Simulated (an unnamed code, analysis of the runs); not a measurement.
# Scatterers in a linear Sb chain, part 3 of 5

Which defect blocks the current most, and in which spin?

unnamed code; DFT PBE, plane waves, PAW; relaxation of a chain's period (the session's first sound run).

So far. Step 3 (The wire at its relaxed period): At the computed energy nearest the Fermi level there are 3 channels a spin, and the thermal average gives 3.00 G₀. Step 4 (Relaxation of the scattering region, 14 atoms, defect …): The largest force component on a free atom ends at 0.013 eV/Å, under the limit of 0.03. The first H ends nearest to H at 0.77 Å.

## Step 5: Transmission, 14 atoms, defect HH set into the chain

This step: DFT PBE, plane waves, PAW; transmission of a junction in a chain (unnamed code).

The cell is now read as a scatterer between two semi-infinite leads, named by two sites one period apart. The scattering states in its self-consistent potential are matched to the leads' states at each energy. One point across is taken, as for a wire in vacuum.

input.yaml

```yaml
crystal:
  lattice:
    - [7.5, 0.0, 0.0]
    - [0.0, 7.5, 0.0]
    - [0.0, 0.0, 34.3256313635]
  atoms:
    - { symbol: Sb, position: [0.5, 0.5, 0.0] }
    - { symbol: Sb, position: [0.5, 0.5, 0.079704849] }
    - { symbol: Sb, position: [0.5, 0.5, 0.159409699] }
    - { symbol: Sb, position: [0.5, 0.5, 0.239114548] }
    - { symbol: Sb, position: [0.5, 0.5, 0.3154850436] }
    - { symbol: Sb, position: [0.5, 0.5, 0.3926945088] }
    - { symbol: Sb, position: [0.5, 0.5, 0.4657789466] }
    - { symbol: Sb, position: [0.5, 0.5, 0.6113554158] }
    - { symbol: Sb, position: [0.5, 0.5, 0.6844873721] }
    - { symbol: Sb, position: [0.5, 0.5, 0.760885452] }
    - { symbol: Sb, position: [0.5, 0.5, 0.840590301] }
    - { symbol: Sb, position: [0.5, 0.5, 0.920295151] }
    - { symbol: H, position: [0.5, 0.5, 0.5273694671] }
    - { symbol: H, position: [0.5, 0.5, 0.549931777] }
kpoints:
  mp_grid: { grid: [1, 1, 4] }
scf:
  occupations: { method: fermi_dirac, width: 0.05 }
hamiltonian:
  xc: pbe
output:
  transmission:
    e_range: [-2, 2]
    de: 0.035
    kmesh: [1, 1]
    reduced_basis: true
    leads: [[11, 0]]
  dos: { projected: true, e_range: [-4, 3] }
  write_potential: true
  write_density: true
  volumetric_format: npy
  elf: true
```

The run is started by

```
> dft run input.yaml --threads 4 --pin off --max-ram 8192MiB --backend cpu --events-out ev --progress --plain --runs-dir out
```

Numbers of over 12 decimals in the logs are rounded to 6 here.

What it wrote:

```text
[...]
Crystal: 14 atoms, lattice volume = 1930.817 Å³
Basis set: ecut = 420 eV, 37715 PW (Γ)
Bands: 110, of which v1, the nominal top of the filled ones, is band 91 counted from 1 (90 counted from 0)
Symmetry: 8 space group operations
[...]
k-points: 3 of 4 (time reversal used)
[...]
SCF iter   1: F=—  HF=-77830.363128 eV  |F-HF|=—  |Δ(HF+E_count)|=         —  Δρ=3.42e-3  dr2=1.38e0  ethr=1.77e-3  ⟨swp⟩=6.7  Hψ=1287  notcnv=0  defer=6
[...]
SCF iter   9: F=-77830.192549 eV  HF=-77830.192549 eV  |F-HF|=5.63e-9  |Δ(HF+E_count)|=   2.09e-8  Δρ=6.59e-7  dr2=1.58e-8  ethr=5.49e-11  ⟨swp⟩=13.7  Hψ=1256  notcnv=0
SCF 1 converged in 9 iterations: F = -77830.192549 eV  dr2 = 1.58e-8
[...]
transmission: 43 of 258 steps passed
transmission: 86 of 258 steps passed
[...]
transmission: 258 of 258 steps passed
WARN: The output density's exchange-correlation potential varies sharply where the density is thin. Do not read a vacuum level from v_tot or v_xc, or from such a field of the output density. On a cell that repeats whose density bears no net charge and no dipole along the vacuum's axis use v_es (v_loc + v_h of the components); under efield.dipole_correction with no amplitude use v_es + v_field, which holds any externa [...]
SCF converged after 9 iterations
Free energy (F): -77830.192549 eV
[...]
Internal energy: -77830.121664 eV  (E = F + TS)
E sigma→0 (E₀):  -77830.157106 eV
Entropy (-TS):   -0.070885 eV (-5.063 meV/atom)
Fermi energy:    -2.025233 eV
[...]
--- Band table (eV) ---
  k-point 0: bands = [... 87 lower, -2.5875, -2.5875, -2.1781, -2.1781, -1.7206, -1.7206, -1.4698, -1.2652, ... 15 higher]
  k-point 1: bands = [... 87 lower, -2.5980, -2.5980, -2.1606, -2.1606, -1.7441, -1.7441, -1.7423, -1.2395, ... 15 higher]
  k-point 2: bands = [... 87 lower, -2.6082, -2.6082, -2.1423, -2.1423, -2.0209, -1.7675, -1.7675, -1.2135, ... 15 higher]
--- Transmission ---
  basis      : 497 plane waves across, 43 finite elements along
  points     : 1, standing for a mesh of 1 x 1
[...]
crystal 0  : Sb1, at the sites [11, 0], period 2.7359 Å, over 19.15 Å; its Hamiltonian steps by up to 95.3 meV: too much for a lead, lay more layers or, if its atoms are ordered, name the step of that order
[...]
filled         : 10.0 meV over the level at which it is neutral
    channels       : 3.000000e0 a spin
[...]
junction   : crystal 0 to crystal 0, 0.67 to 32.26 Å
    transmission   : 4.814980e-1 a spin
    error estimate : 7.103190e-5 a spin from the reduction of the transverse basis, at the most 6.168795e-4 at 1.990000 eV
    conductance    : 6.6271e13 S/m² at 300 K (6.6268e13 on every other energy)
    error estimate : 0.0 % from the energy spacing and 0.0 % from band edges of the leads and from resonances (wavevectors taken as independent; lower de), 0.0 % from the reduction of the transverse basis, 0.9 % from the steps of its leads' Hamiltonians or their offsets (lay more layers), 0.0 % from the distance to neutral
    resistance     : 1.2670e-2 Ω µm² beyond half of each lead's own
```

The job ended after 48 s (4 threads of Arm Neoverse V1, shared host; peak memory 2.6 GiB).

This step gave:

* energy at zero smearing: -77830.1571 eV
* transmission at the energy nearest the Fermi level, one spin: 0.4815
* step of the lead's Hamiltonian: 95.3 meV
* conductance of the junction: 0.4811 G₀

Transmission, one spin against energy, zero at the Fermi level:

| energy (eV) | transmission, one spin |
| --- | --- |
| -2.000 | 0.463 |
| -1.790 | 0.445 |
| -1.615 | 0.439 |
| -1.405 | 0.441 |
| -1.195 | 0.445 |
| -0.985 | 0.447 |
| -0.810 | 0.451 |
| -0.600 | 0.455 |
| -0.390 | 0.461 |
| -0.215 | 0.471 |
| -0.005 | 0.481 |
| 0.030 | 0.482 |
| 0.205 | 0.476 |
| 0.415 | 0.458 |
| 0.590 | 0.446 |
| 0.800 | 0.437 |
| 1.010 | 0.435 |
| 1.185 | 0.437 |
| 1.395 | 0.446 |
| 1.605 | 0.464 |
| 1.815 | 0.519 |

Open channels of the lead, one spin against energy, zero at the Fermi level:

| energy (eV) | open channels of the lead, one spin |
| --- | --- |
| -2.000 | 1 |
| -1.895 | 1 |
| -1.790 | 1 |
| -1.685 | 1 |
| -1.615 | 3 |
| -1.510 | 3 |
| -1.405 | 3 |
| -1.300 | 3 |
| -1.195 | 3 |
| -1.090 | 3 |
| -0.985 | 3 |
| -0.915 | 3 |
| -0.810 | 3 |
| -0.705 | 3 |
| -0.600 | 3 |
| -0.495 | 3 |
| -0.390 | 3 |
| -0.285 | 3 |
| -0.215 | 3 |
| -0.110 | 3 |
| -0.005 | 3 |
| 0.100 | 3 |
| 0.205 | 3 |
| 0.310 | 3 |
| 0.415 | 3 |
| 0.485 | 3 |
| 0.590 | 3 |
| 0.695 | 3 |
| 0.800 | 3 |
| 0.905 | 3 |
| 1.010 | 3 |
| 1.115 | 3 |
| 1.185 | 3 |
| 1.290 | 3 |
| 1.395 | 3 |
| 1.500 | 3 |
| 1.605 | 3 |
| 1.710 | 3 |
| 1.815 | 3 |
| 1.885 | 3 |

Projected DOS an atom over height of the atomic layer and energy from the Fermi level. Layers: Sb Sb Sb Sb Sb Sb Sb H H Sb Sb Sb Sb Sb (hydrogen named only where alone); broadened by a Gaussian of 0.15 eV, since few k-points sample the long cell.

Values in states/eV, 22 rows by 14 columns, each cell a mean:
```
1.59 1.42 0.65 0.26 0.96 1.22 0.89 0.05 0.04 1.03 1.34 0.95 0.24 0.89
0.93 0.85 0.54 0.16 0.46 0.77 0.60 0.02 0.02 0.64 0.79 0.43 0.18 0.66
0.29 0.44 1.51 0.60 0.06 0.93 1.03 0.00 0.00 0.85 0.71 0.05 0.80 1.42
0.40 0.51 1.11 0.72 0.16 0.77 0.99 0.01 0.02 0.83 0.59 0.14 0.86 1.05
1.17 1.18 0.33 1.52 0.64 0.68 1.53 0.05 0.05 1.35 0.54 0.63 1.57 0.33
1.08 1.11 0.53 1.26 0.89 0.52 1.49 0.04 0.05 1.45 0.42 0.98 1.27 0.55
0.74 0.80 1.10 0.53 1.31 0.16 1.31 0.01 0.01 1.56 0.12 1.61 0.48 1.13
0.74 0.53 1.12 0.20 1.00 0.06 0.81 0.00 0.00 1.01 0.06 1.22 0.35 0.92
1.25 0.87 1.68 0.36 1.33 0.19 1.06 0.03 0.03 1.28 0.21 1.56 0.77 1.28
1.22 1.72 0.75 1.37 1.03 0.52 1.18 0.05 0.06 1.13 0.53 0.92 2.00 0.81
1.27 1.50 1.17 2.25 0.75 0.90 1.40 0.03 0.04 1.05 0.72 0.53 2.42 1.54
1.98 1.71 2.01 1.93 0.30 1.22 1.20 0.01 0.01 0.88 1.23 0.38 1.54 2.27
2.07 2.07 1.53 1.26 1.32 2.34 1.21 0.02 0.02 1.72 3.77 2.07 1.29 1.54
0.65 0.67 0.73 1.54 2.65 3.56 1.58 0.05 0.04 1.34 2.84 1.79 0.88 0.59
0.34 0.35 0.31 0.48 0.77 0.99 0.57 0.05 0.05 0.38 0.44 0.36 0.22 0.25
0.16 0.16 0.11 0.08 0.11 0.12 0.14 0.02 0.02 0.14 0.11 0.11 0.08 0.11
0.04 0.04 0.05 0.06 0.06 0.05 0.06 0.02 0.02 0.07 0.05 0.07 0.07 0.05
0.13 0.12 0.17 0.22 0.22 0.18 0.22 0.06 0.05 0.24 0.19 0.25 0.25 0.19
0.17 0.15 0.19 0.25 0.26 0.23 0.29 0.06 0.05 0.34 0.26 0.33 0.31 0.23
0.12 0.11 0.13 0.15 0.16 0.14 0.18 0.03 0.03 0.20 0.15 0.19 0.18 0.15
0.30 0.31 0.31 0.27 0.25 0.18 0.24 0.04 0.05 0.18 0.14 0.18 0.23 0.27
0.47 0.49 0.49 0.44 0.40 0.30 0.40 0.04 0.06 0.32 0.24 0.32 0.39 0.43
```
Columns: height of the atomic layer (Å) from 0 to 31.6 (not evenly spaced); rows upwards: energy from the Fermi level (eV) from -3.98 to 1.47.

Valence density in the ca plane at fractional y = 0.500, with atoms of Sb and H within 0.2 Å of it. It is the smooth field of the valence electrons, not physical close to the nuclei.

Ten steps, logarithmic in the rise over the least value, from '0' (0 e/Å³) to '9' (19 e/Å³), each cell a mean:
```
00000000000000000000000000000000000000000000
00000000000000000000000000000000000000000000
00000000000000000000000000000000000000000000
00000000000000000000000000000000000000000000
00000000000000000000000000000000000000000000
00000000000000000000000000000000000000000000
11111111111111111111110000000001111111111111
21123432112343221234321001110012343212234321
32246763223676422367642122322124676322477632
32358984224899533489852234443225898433599742
32258974224798532479842123432125897423589742
22234542222455322345431111111113554222355422
11112221111222211122211000000011222111222211
00011110000111100011100000000000111000111100
00000000000000000000000000000000000000000000
00000000000000000000000000000000000000000000
00000000000000000000000000000000000000000000
00000000000000000000000000000000000000000000
00000000000000000000000000000000000000000000
00000000000000000000000000000000000000000000
```
Columns run along c (16.0 Å, from fractional 0.26 to 0.73 of the cell), rows up along a (7.5 Å). Atoms in or near the plane, at fractional coordinates: Sb at (0.32, 0.50), Sb at (0.39, 0.50), Sb at (0.47, 0.50), Sb at (0.61, 0.50), Sb at (0.68, 0.50), H at (0.53, 0.50), H at (0.55, 0.50).

Electrostatic potential energy in the ca plane at fractional y = 0.500, with atoms of Sb and H within 0.2 Å of it. With pseudopotentials it is smooth inside the atoms' cores, unlike the true potential.

Ten even steps from '0' (-29 eV) to '9' (3 eV), each cell a mean:
```
99999999999999999999999999999999999999999999
99999999999999999999999999999999999999999999
99999999999999999999999999999999999999999999
99999999999999999999999999999999999999999999
99999999999999999999999999999999999999999999
99999999999989999999999999999999999999999999
89987678998767889876789999999988767899876789
68752135786212477521257899999875213577421368
36510002662000156200016876767851000265100026
15300001551000034000004720003740000043000015
26400001551000045100005752325740000154000015
57630014774100267310037888888863001476200147
78875457887545688754578999999987545788654578
99998889999888899988889999999998888999888899
99999999999999999999999999999999999999999999
99999999999999999999999999999999999999999999
99999999999999999999999999999999999999999999
99999999999999999999999999999999999999999999
99999999999999999999999999999999999999999999
99999999999999999999999999999999999999999999
```
Columns run along c (16.0 Å, from fractional 0.26 to 0.73 of the cell; values clipped at the 3rd and 97th percentile), rows up along a (7.5 Å). Atoms in or near the plane, at fractional coordinates: Sb at (0.32, 0.50), Sb at (0.39, 0.50), Sb at (0.47, 0.50), Sb at (0.61, 0.50), Sb at (0.68, 0.50), H at (0.53, 0.50), H at (0.55, 0.50).

ELF in the ca plane at fractional y = 0.500, with atoms of Sb and H within 0.2 Å of it. It is the smooth field of the valence electrons, not physical close to the nuclei.

Values in units of 1e-1, 11 rows by 16 columns, each cell a mean:
```
 0.0  0.1  0.1  0.0  0.1  0.1  0.1  0.2  0.0  0.0  0.0  0.1  0.1  0.1  0.1  0.0
 0.7  1.6  1.4  0.5  1.1  1.1  1.8  2.3  0.6  0.0  0.3  2.1  2.1  1.1  1.1  0.6
 2.7  5.0  4.5  2.3  4.4  3.9  4.8  5.7  1.7  0.1  0.8  5.3  5.4  3.7  4.5  2.9
 4.7  5.9  5.6  4.6  5.4  5.6  5.6  6.2  2.8  2.3  1.7  6.2  5.7  5.6  5.4  5.0
 4.3  2.7  2.9  4.5  2.0  4.2  3.0  2.7  4.4  9.2  5.4  3.5  2.3  4.6  2.0  4.1
 3.8  1.3  1.5  4.0  0.3  3.3  1.8  1.1  5.5 10.0  6.9  2.1  0.9  3.9  0.3  3.1
 4.6  3.7  3.7  4.7  3.1  4.8  3.9  3.8  3.8  7.8  4.1  4.4  3.3  5.1  3.1  4.5
 4.3  6.2  5.8  4.1  5.8  5.5  5.9  6.7  2.5  0.8  1.2  6.4  6.2  5.3  5.8  4.7
 2.0  4.1  3.5  1.6  3.4  3.0  3.9  4.8  1.4  0.0  0.6  4.4  4.5  2.9  3.4  2.1
 0.4  0.9  0.8  0.3  0.6  0.6  1.1  1.4  0.4  0.0  0.2  1.3  1.3  0.7  0.6  0.3
 0.0  0.0  0.0  0.0  0.0  0.0  0.0  0.0  0.0  0.0  0.0  0.0  0.0  0.0  0.0  0.0
```
Columns run along c (16.0 Å, from fractional 0.26 to 0.73 of the cell), rows up along a (7.5 Å). Atoms in or near the plane, at fractional coordinates: Sb at (0.32, 0.50), Sb at (0.39, 0.50), Sb at (0.47, 0.50), Sb at (0.61, 0.50), Sb at (0.68, 0.50), H at (0.53, 0.50), H at (0.55, 0.50).

By hand: the program gives 6.6271 × 10^13 S/m² over the cell's cross-section of 56.25 Å² = 5.625 × 10^-19 m², so one cell conducts 3.728 × 10^-5 S. Divided by G0 = 2e²/h = 7.748 × 10^-5 S this is 0.481 G0, a resistance of 26.8 kΩ.

The conductance is 0.481 G₀, with 3 channels a spin open in the lead. The lead's Hamiltonian steps by 95.3 meV, which the program calls too much for a lead.

## Step 6: Conductance and thermopower from T(E), 14 atoms

This step: Landauer integrals over the computed T(E), interpolated linearly between its energies (analysis of the runs above).

Conductance and thermopower are moments of T(E) over the thermal window; sliding the window along E stands for a gate that leaves T(E) rigid.

Numbers from this step:

```yaml
conductance_at_300_k_interpolated_from_t_e: 0.4811 G₀
thermopower_at_300_k: -0.2426 μV/K
lorenz_number_over_l0: 0.9964
```

T(E) held rigid; rough near sharp steps of T(E). The conductance at 300 K by shift of the leads' level:

| shift of the leads' level (eV) | conductance at 300 K (G₀) |
| --- | --- |
| -1.6 | 0.439 |
| -1.4 | 0.441 |
| -1.2 | 0.445 |
| -1.0 | 0.447 |
| -0.8 | 0.451 |
| -0.6 | 0.455 |
| -0.4 | 0.461 |
| -0.2 | 0.472 |
| 0.0 | 0.481 |
| 0.2 | 0.476 |
| 0.4 | 0.460 |
| 0.6 | 0.445 |
| 0.8 | 0.437 |
| 1.0 | 0.435 |
| 1.2 | 0.438 |
| 1.4 | 0.446 |
| 1.6 | 0.464 |

T(E) held rigid; rough near sharp steps of T(E). Thermopower at 300 K against shift of the leads' level:

| shift of the leads' level (eV) | thermopower at 300 K (μV/K) |
| --- | --- |
| -1.65 | 0.346 |
| -1.55 | -0.0299 |
| -1.40 | -0.372 |
| -1.30 | -0.310 |
| -1.20 | -0.202 |
| -1.10 | -0.195 |
| -0.95 | -0.270 |
| -0.85 | -0.309 |
| -0.75 | -0.333 |
| -0.65 | -0.363 |
| -0.50 | -0.481 |
| -0.40 | -0.642 |
| -0.30 | -0.838 |
| -0.15 | -0.895 |
| -0.05 | -0.539 |
| 0.05 | 0.0961 |
| 0.15 | 0.748 |
| 0.30 | 1.28 |
| 0.40 | 1.31 |
| 0.50 | 1.17 |
| 0.65 | 0.829 |
| 0.75 | 0.568 |
| 0.85 | 0.308 |
| 0.95 | 0.0605 |
| 1.10 | -0.274 |
| 1.20 | -0.481 |
| 1.30 | -0.697 |
| 1.40 | -0.967 |
| 1.55 | -1.69 |
| 1.65 | -2.76 |

The two levels move by half the bias each and T(E) is held rigid. The current from the zero-bias T(E) by bias:

| bias (V) | current from the zero-bias T(E) (μA) |
| --- | --- |
| 0.000 | 0 |
| 0.100 | 3.73 |
| 0.200 | 7.44 |
| 0.300 | 11.1 |
| 0.400 | 14.8 |
| 0.500 | 18.5 |
| 0.600 | 22.1 |
| 0.700 | 25.7 |
| 0.800 | 29.3 |
| 0.900 | 32.9 |
| 1.000 | 36.4 |
| 1.100 | 39.9 |
| 1.200 | 43.4 |
| 1.300 | 46.9 |
| 1.400 | 50.3 |
| 1.500 | 53.8 |
| 1.600 | 57.2 |
| 1.700 | 60.7 |
| 1.800 | 64.1 |
| 1.900 | 67.5 |
| 2.000 | 70.9 |

By hand, Mott's formula: S = −(π²k²T/3e) d ln T/dE, and π²k²T/3e = 7.33 μV/K × eV at 300 K. The computed T is 0.479 at -0.075 eV and 0.482 at +0.065 eV, so d ln T/dE ≈ 0.0397 per eV and S ≈ -0.291 μV/K, against -0.243 from the integrals.

The thermopower is -0.243 μV/K. The Lorenz ratio is 1.00, where the Wiedemann-Franz law gives 1. Moving the level by up to 0.1 eV either way gives -0.76 to 0.44 μV/K.

(Continued in part 4 of 5.)

[Logs are printed without paths, hosts, clocks, repeated set-up lines and the standing remarks that a program may print on its own settings, such as how far it seeks lower states.]

[Hosts, paths, dates, database ids (printed as entryN), source tags and the programs' standing remarks are cut or masked in the printed files.]
